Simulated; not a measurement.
# Lattice dynamics of (GaN)3(MgO)1 [0001] superlattice, started as wurtzite, part 2 of 2

How does (GaN)3(MgO)1 [0001] superlattice, started as wurtzite vibrate, and is this structure a minimum?

DFT PBE, scalar-relativistic, plane waves, PAW.

So far. Step 4 (Tight relaxation): The largest force component left is 0.36 meV/Å and the pressure is 0.000 GPa, within the tolerances set. The cell now holds 12.30 Å³/atom. The relaxed cell has a = 3.294, c = 10.469 Å (conventional setting).

The structure was built from a prototype and need not be the compound's stable phase.

**5. Linear response at the zone centre**

The zone centre is the only wavevector solved here; it holds the modes that light can see, as far as symmetry allows. No field response is asked, since the mesh shows no gap.

input.yaml

```yaml
crystal:
  lattice:
    - [3.294462278, 0.0, 0.0]
    - [-1.647231139, 2.8530880245, 0.0]
    - [0.0, 0.0, 10.4689849451]
  atoms:
    - { symbol: Ga, position: [0.3333333333, 0.6666666667, 0.0029298443] }
    - { symbol: Ga, position: [0.6666666667, 0.3333333333, 0.2541700303] }
    - { symbol: Ga, position: [0.3333333333, 0.6666666667, 0.505736002] }
    - { symbol: Mg, position: [0.6666666667, 0.3333333333, 0.7340927115] }
    - { symbol: "N", position: [0.3333333333, 0.6666666667, 0.185239088] }
    - { symbol: "N", position: [0.6666666667, 0.3333333333, 0.4361762811] }
    - { symbol: "N", position: [0.3333333333, 0.6666666667, 0.686243058] }
    - { symbol: O, position: [0.6666666667, 0.3333333333, 0.9454129851] }
kpoints:
  mp_grid: { grid: [12, 12, 4] }
hamiltonian:
  xc: pbe
scf:
  occupations: { method: methfessel_paxton, width: 0.15 }
output:
  eigenvalues: true
phonons:
  method: dfpt
```

Command:

```sh
$ dft run input.yaml --threads 8 --pin off --max-ram 14336MiB --backend cpu --events-out ev --progress --plain --runs-dir out
```

Numbers of over 12 decimals in the logs are rounded to 6 here.

Output:

```text
[...]
Crystal: 8 atoms, lattice volume = 98.402 Å³
Basis set: ecut = 420 eV, 1967 PW (Γ), exchange–correlation on 48×48×144 points (8 copies of the dense FFT grid, shifted against one another)
Bands: 43, of which v1, the nominal top of the filled ones, is band 35 counted from 1 (34 counted from 0)
Symmetry: 6 space group operations
k-points: 164 of 576 (irreducible under 2 space group operations, time reversal used)
[...]
SCF iter   1: F=—  HF=-14995.232973 eV  |F-HF|=—  |Δ(HF+E_count)|=         —  Δρ=8.16e-3  dr2=3.01e-1  ethr=1.77e-3  ⟨swp⟩=5.9  Hψ=29481  notcnv=0  defer=26
[...]
SCF iter  14: F=-14995.194631 eV  HF=-14995.194631 eV  |F-HF|=3.64e-12  |Δ(HF+E_count)|=  1.27e-11  S|Δr|=    0.00e0  Δρ=4.73e-8  dr2=2.25e-12  ethr=1.00e-12  ⟨swp⟩=10.1  Hψ=34366  notcnv=0
SCF 1 converged in 14 iterations: F = -14995.194631 eV  dr2 = 2.25e-12
[...]
DFPT response loops at Γ: preconditioner auto → Kerker (q_TF=auto, 2.578 Å⁻¹) (partly filled bands, converged f_vac=0.015); β = 1.00, the filter's whole step (`scf.mixing.beta` (0.50) is not read by the response loops under this deck's `scf.mixing.preconditioner`; to damp them name `kerker` or `kerker_dos`, under which they read `scf.mixing.beta`, and type it under 1.00, their step now; both keys bind the ground state too); Broyden in place of MSR1
SCF converged after 14 iterations
[...]
Free energy (F): -14995.194631 eV
[...]
Internal energy: -14995.192833 eV  (E = F + TS)
E sigma→0 (E₀):  -14995.194182 eV
Entropy (-TS):   -0.001798 eV (-0.225 meV/atom)
Fermi energy:    9.147513 eV
[...]
--- Band table (eV; the first three rows and the last of 164) ---
  k-point 0: bands = [... 31 lower, 7.8093, 7.8996, 7.8996, 9.2328, 9.2328, 10.7515, 11.7819, 14.1841, ... 4 higher]
  k-point 1: bands = [... 31 lower, 7.8993, 7.8993, 8.4913, 9.2331, 9.2331, 10.6193, 11.7404, 14.3031, ... 4 higher]
  k-point 2: bands = [... 31 lower, 7.8991, 7.8991, 8.8733, 9.2335, 9.2335, 10.4491, 11.7067, 14.4278, ... 4 higher]
  k-point 163: bands = [... 31 lower, 5.7332, 7.1138, 7.4109, 8.0951, 11.6963, 12.6586, 13.8436, 14.2854, ... 4 higher]
--- Phonons (Γ-DFPT): 16 representative perturbations + reference, on 164 of 576 k-points (Σ response iterations 60) ---
  k mesh reduced under 2 symmetry operations, with k and −k counted as one. Each operation leaves every solved perturbation unchanged. A smaller set is not used because it would not reduce the number of displacements times k-points to solve
  ASR residual: 2.871e-3 → 0.000e0 eV/Å²; symmetrization residual: 1.572e-5 eV/Å²
  ASR residual per site (eV/Å²): 2.16e-5 1.25e-5 8.12e-6 2.87e-3 3.82e-5 7.52e-5 7.25e-5 1.85e-3
  Γ frequencies (cm⁻¹): 0.00 0.00 0.00 91.07 91.07 108.20 108.20 136.21 136.21 178.27 254.10 309.04 388.42 388.42 397.76 423.54 423.54 431.98 431.98 603.18 632.34 632.34 666.93 698.68
  non-analytic LO–TO correction: not included (Born effective charges unavailable; polar crystals: no LO–TO splitting at Γ)
```

The job ended after 3.1 min (8 threads of Arm Neoverse V2, shared host; peak memory 2.5 GiB; 22 min of CPU time).

The column dr2 measures how far the density is from self-consistency, as an energy; F and HF (Harris–Foulkes) agree once it is small.

This step gave:

```yaml
sum_rule_residual_before_enforcement: 0.002871 eV/Å²
point_group: 3m
highest_optical_mode_at_the_zone_centre_no_lo_to_term: 698.7 cm⁻¹
lowest_optical_zone_centre_mode: 91.07 cm⁻¹
```

Patterns of degenerate modes are one choice out of their space. The modes at Γ (shares of kinetic energy by element, %):

| mode | frequency (cm⁻¹) | symmetry | Ga % | Mg % | N % | O % |
| --- | --- | --- | --- | --- | --- | --- |
| 1 | 0.0 | acoustic | 72 | 8 | 14 | 5 |
| 2 | 0.0 | acoustic | 72 | 8 | 14 | 5 |
| 3 | 0.0 | acoustic | 72 | 8 | 14 | 5 |
| 4 | 91.1 | E | 81 | 4 | 9 | 7 |
| 5 | 91.1 | E | 81 | 4 | 9 | 7 |
| 6 | 108.2 | E | 70 | 14 | 14 | 3 |
| 7 | 108.2 | E | 70 | 14 | 14 | 3 |
| 8 | 136.2 | E | 37 | 38 | 25 | 1 |
| 9 | 136.2 | E | 37 | 38 | 25 | 1 |
| 10 | 178.3 | A1 | 80 | 5 | 12 | 4 |
| 11 | 254.1 | A1 | 44 | 47 | 5 | 4 |
| 12 | 309.0 | A1 | 55 | 38 | 2 | 5 |
| 13 | 388.4 | E | 16 | 0 | 2 | 82 |
| 14 | 388.4 | E | 16 | 0 | 2 | 82 |
| 15 | 397.8 | A1 | 21 | 0 | 5 | 74 |
| 16 | 423.5 | E | 14 | 0 | 86 | 0 |
| 17 | 423.5 | E | 14 | 0 | 86 | 0 |
| 18 | 432.0 | E | 11 | 0 | 87 | 2 |
| 19 | 432.0 | E | 11 | 0 | 87 | 2 |
| 20 | 603.2 | A1 | 12 | 0 | 81 | 7 |
| 21 | 632.3 | E | 0 | 36 | 64 | 0 |
| 22 | 632.3 | E | 0 | 36 | 64 | 0 |
| 23 | 666.9 | A1 | 10 | 1 | 88 | 0 |
| 24 | 698.7 | A1 | 7 | 0 | 93 | 0 |

Displacements in mode 4 (91.1 cm⁻¹), the largest set to 1:
```
Ga1 -0.97  0.00  0.00
Ga2 -0.23  0.00  0.00
Ga3  1.00  0.00  0.00
Mg4  0.51  0.00  0.00
N5  -0.30  0.00  0.00
N6   0.81  0.00  0.00
N7   0.53  0.00  0.00
O8  -0.83  0.00  0.00
```

Displacements in mode 13 (388.4 cm⁻¹), the largest set to 1:
```
Ga1 -0.21 -0.01  0.00
Ga2 -0.04  0.00  0.00
Ga3  0.00  0.00  0.00
Mg4 -0.02  0.00  0.00
N5   0.16  0.01  0.00
N6  -0.01  0.00  0.00
N7  -0.04  0.00  0.00
O8   1.00  0.05  0.00
```

Before it was imposed, the acoustic sum rule was missed by 0.0029 eV/Å². Small misses are needed for a sound result but don't prove that mesh and cutoff are converged. The lowest optical mode is real, 91.1 cm⁻¹.

**6. Isotope substitution, element Ga, natural mass 69.723 amu**

An isotope changes the mass and not the force constants, so no new electronic calculation is needed; the shifts show which modes move this element.

The same force constants with the mass of Ga changed from 69.723 to 70.925 u (phonopy, no LO-TO term). Both lists are sorted by frequency; levels can cross, so a row need not hold one and the same mode. Modes under 3 cm⁻¹ are left out. Isotope shifts, by row:

| q | rank | natural mass (cm⁻¹) | changed mass (cm⁻¹) |
| --- | --- | --- | --- |
| 0 0 0 | 4 | 91.07 | 90.44 |
| 0 0 0 | 5 | 91.07 | 90.44 |
| 0 0 0 | 6 | 108.2 | 107.5 |
| 0 0 0 | 7 | 108.2 | 107.5 |
| 0 0 0 | 8 | 136.2 | 135.8 |
| 0 0 0 | 9 | 136.2 | 135.8 |
| 0 0 0 | 10 | 178.3 | 177.1 |
| 0 0 0 | 11 | 254.1 | 253.1 |
| 0 0 0 | 12 | 309 | 307.6 |
| 0 0 0 | 13 | 388.4 | 387.9 |
| 0 0 0 | 14 | 388.4 | 387.9 |
| 0 0 0 | 15 | 397.8 | 397.1 |
| 0 0 0 | 16 | 423.5 | 423 |
| 0 0 0 | 17 | 423.5 | 423 |
| 0 0 0 | 18 | 432 | 431.6 |
| 0 0 0 | 19 | 432 | 431.6 |
| 0 0 0 | 20 | 603.2 | 602.6 |
| 0 0 0 | 21 | 632.3 | 632.3 |
| 0 0 0 | 22 | 632.3 | 632.3 |
| 0 0 0 | 23 | 666.9 | 666.3 |
| 0 0 0 | 24 | 698.7 | 698.3 |

A mode of this element alone would shift by -0.85 %. The highest zone-centre frequency without the field goes from 698.7 to 698.3 cm⁻¹ (-0.1 %). The product of the frequency ratios over all optical modes at Γ is 0.943; the product rule, (m/m′)^(3k/2) (M′/M)^(3/2) with k = 3 such atoms and M the mass of the cell, gives 0.943.

**7. Isotope substitution, element Mg, natural mass 24.305 amu**

The same for Mg, from 24.30 to 25.98 u.

A mode of this element alone would shift by -3.28 %. The highest zone-centre frequency without the field goes from 698.7 to 698.7 cm⁻¹ (+0.0 %). The product of the frequency ratios over all optical modes at Γ is 0.913; the product rule, (m/m′)^(3k/2) (M′/M)^(3/2) with k = 1 such atoms and M the mass of the cell, gives 0.913.

**8. Another isotope, element N, natural mass 14.007 amu**

The same for N, from 14.01 to 15.00 u.

The same force constants with the mass of N changed from 14.007 to 15.000 u (phonopy, no LO-TO term). Both lists are sorted by frequency; levels can cross, so a row need not hold one and the same mode. Modes under 3 cm⁻¹ are left out. Isotope shifts, by row:

| q | rank | natural mass (cm⁻¹) | changed mass (cm⁻¹) |
| --- | --- | --- | --- |
| 0 0 0 | 4 | 91.07 | 90.8 |
| 0 0 0 | 5 | 91.07 | 90.8 |
| 0 0 0 | 6 | 108.2 | 107.7 |
| 0 0 0 | 7 | 108.2 | 107.7 |
| 0 0 0 | 8 | 136.2 | 135.1 |
| 0 0 0 | 9 | 136.2 | 135.1 |
| 0 0 0 | 10 | 178.3 | 177.5 |
| 0 0 0 | 11 | 254.1 | 253.7 |
| 0 0 0 | 12 | 309 | 308.8 |
| 0 0 0 | 13 | 388.4 | 388.1 |
| 0 0 0 | 14 | 388.4 | 388.1 |
| 0 0 0 | 15 | 397.8 | 397.1 |
| 0 0 0 | 16 | 423.5 | 411.3 |
| 0 0 0 | 17 | 423.5 | 411.3 |
| 0 0 0 | 18 | 432 | 419.5 |
| 0 0 0 | 19 | 432 | 419.5 |
| 0 0 0 | 20 | 603.2 | 586.8 |
| 0 0 0 | 21 | 632.3 | 618.9 |
| 0 0 0 | 22 | 632.3 | 618.9 |
| 0 0 0 | 23 | 666.9 | 647.1 |
| 0 0 0 | 24 | 698.7 | 677 |

A mode of this element alone would shift by -3.37 %. The highest zone-centre frequency without the field goes from 698.7 to 677.0 cm⁻¹ (-3.1 %). The product of the frequency ratios over all optical modes at Γ is 0.746; the product rule, (m/m′)^(3k/2) (M′/M)^(3/2) with k = 3 such atoms and M the mass of the cell, gives 0.746.

**9. Another isotope, element O, natural mass 15.999 amu**

The same for O, from 16.00 to 18.00 u.

A mode of this element alone would shift by -5.72 %. The highest zone-centre frequency without the field goes from 698.7 to 698.6 cm⁻¹ (-0.0 %). The product of the frequency ratios over all optical modes at Γ is 0.847; the product rule, (m/m′)^(3k/2) (M′/M)^(3/2) with k = 1 such atoms and M the mass of the cell, gives 0.847.

**10. Summary of results**

| Property | Result |
| --- | --- |
| space group after relaxation (within 0.01 Å) | P3m1 |
| volume per atom | 12.3 Å³ |
| electronic character | no gap on this mesh |
| highest optical mode at the zone centre (no LO-TO term) | 699 cm⁻¹ |
| lowest optical zone-centre mode | 91.1 cm⁻¹ |
| imaginary modes at Γ (the only wavevector solved) | none |

What this shows: The structure is stable against zone-centre distortions, since no mode there is imaginary; other wavevectors were not solved, so zone-boundary instabilities are untested. The optical modes at Γ span 91 to 699 cm⁻¹. No dispersion was computed. The highest mode in this list at Γ, 698.7 cm⁻¹, is mostly motion of N (93 % of the kinetic energy). With no gap, or one that is small against the smearing, the frequencies hang on the k mesh and the smearing, most of all near Kohn anomalies. A semilocal functional can close a gap that the real compound would have, so the metallic treatment may be an artefact of the level. The starting cell was built on a prototype and not taken from a measurement, so the phase need not exist. These are harmonic frequencies at zero temperature: anharmonic shifts, linewidths and thermal expansion are left out.

[Logs are printed without paths, hosts, clocks, repeated set-up lines and the standing remarks that a program may print on its own settings, such as how far it seeks lower states.]

[Hosts, paths, dates, database ids (printed as entryN), source tags and the programs' standing remarks are cut or masked in the printed files.]
